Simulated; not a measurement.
Records of electronic-structure calculations.

### A ladder of settings on random hcp alloy of Ti and Zr (64 atoms)

The cell holds 64 atoms: 13 Ti and 51 Zr. Cell: a = 12.700 Å, b = 12.700 Å, c = 10.106 Å, α = 90.0°, β = 90.0°, γ = 120.0°. It derives from Ti (hcp) and Zr, repeated 4×4×2. hcp Ti, 4 x 4 x 2 conventional cells, 51 of 64 Ti sites given to Zr at random (x = 0.797), lattice by Vegard's rule (a = 3.175 A, c = 5.053 A); every coordinate displaced by a Gaussian of 0.05 A.

| Quantity | Value |
| --- | --- |
| method | Kohn-Sham DFT, PBE, PAW (set soft_2), plane waves (and 3 further levels or steps) |
| program | unnamed code |
| settings of one run | cutoff 420 eV, 2×2×2 k-mesh, Fermi-Dirac occupations, smearing width 0.1 eV, threads 4, repeats 1×1×1 |
| cost | 6 runs, 20 min in all on 4 threads of Arm Neoverse V2, shared host (the runs of this entry) |
| notes | The program’s warnings: slots ram shed. 253 levels are partly filled, by over 2 % (on the run’s k-points), as in a metal. The geometry was built by rule, was displaced at random and isn’t relaxed at this level: its force components are 0.46 eV/Å r.m.s. The host structure and its lattice constant were typed by rule, without a check against the phase diagram. |
| free energy per atom | -3841.6877 eV/atom |
| density | 6.205 g/cm³ |
| pressure | 1.4 GPa |
| r.m.s. force component | 0.4563 eV/Å |
| wall time of the 6 DFT runs | 20 min |

No finished run tests a higher cutoff or a denser k-mesh on its own, so convergence there is open, and in a cell without a clear gap sampling can be the largest error. Of the numerical variants, support functions low (0.50 %) stays within 1 % of the reference; Γ point alone (12 %) and cutoff 200 eV (16 %) lie over 1 %. Among the changes of functional, dispersion, potentials or spin set against this reference, functional RPBE moves the forces most, by 13 meV/Å r.m.s. (2.9 %).

[Hosts, paths, dates, database ids (printed as entryN), source tags and the programs' standing remarks are cut or masked in the printed files.]
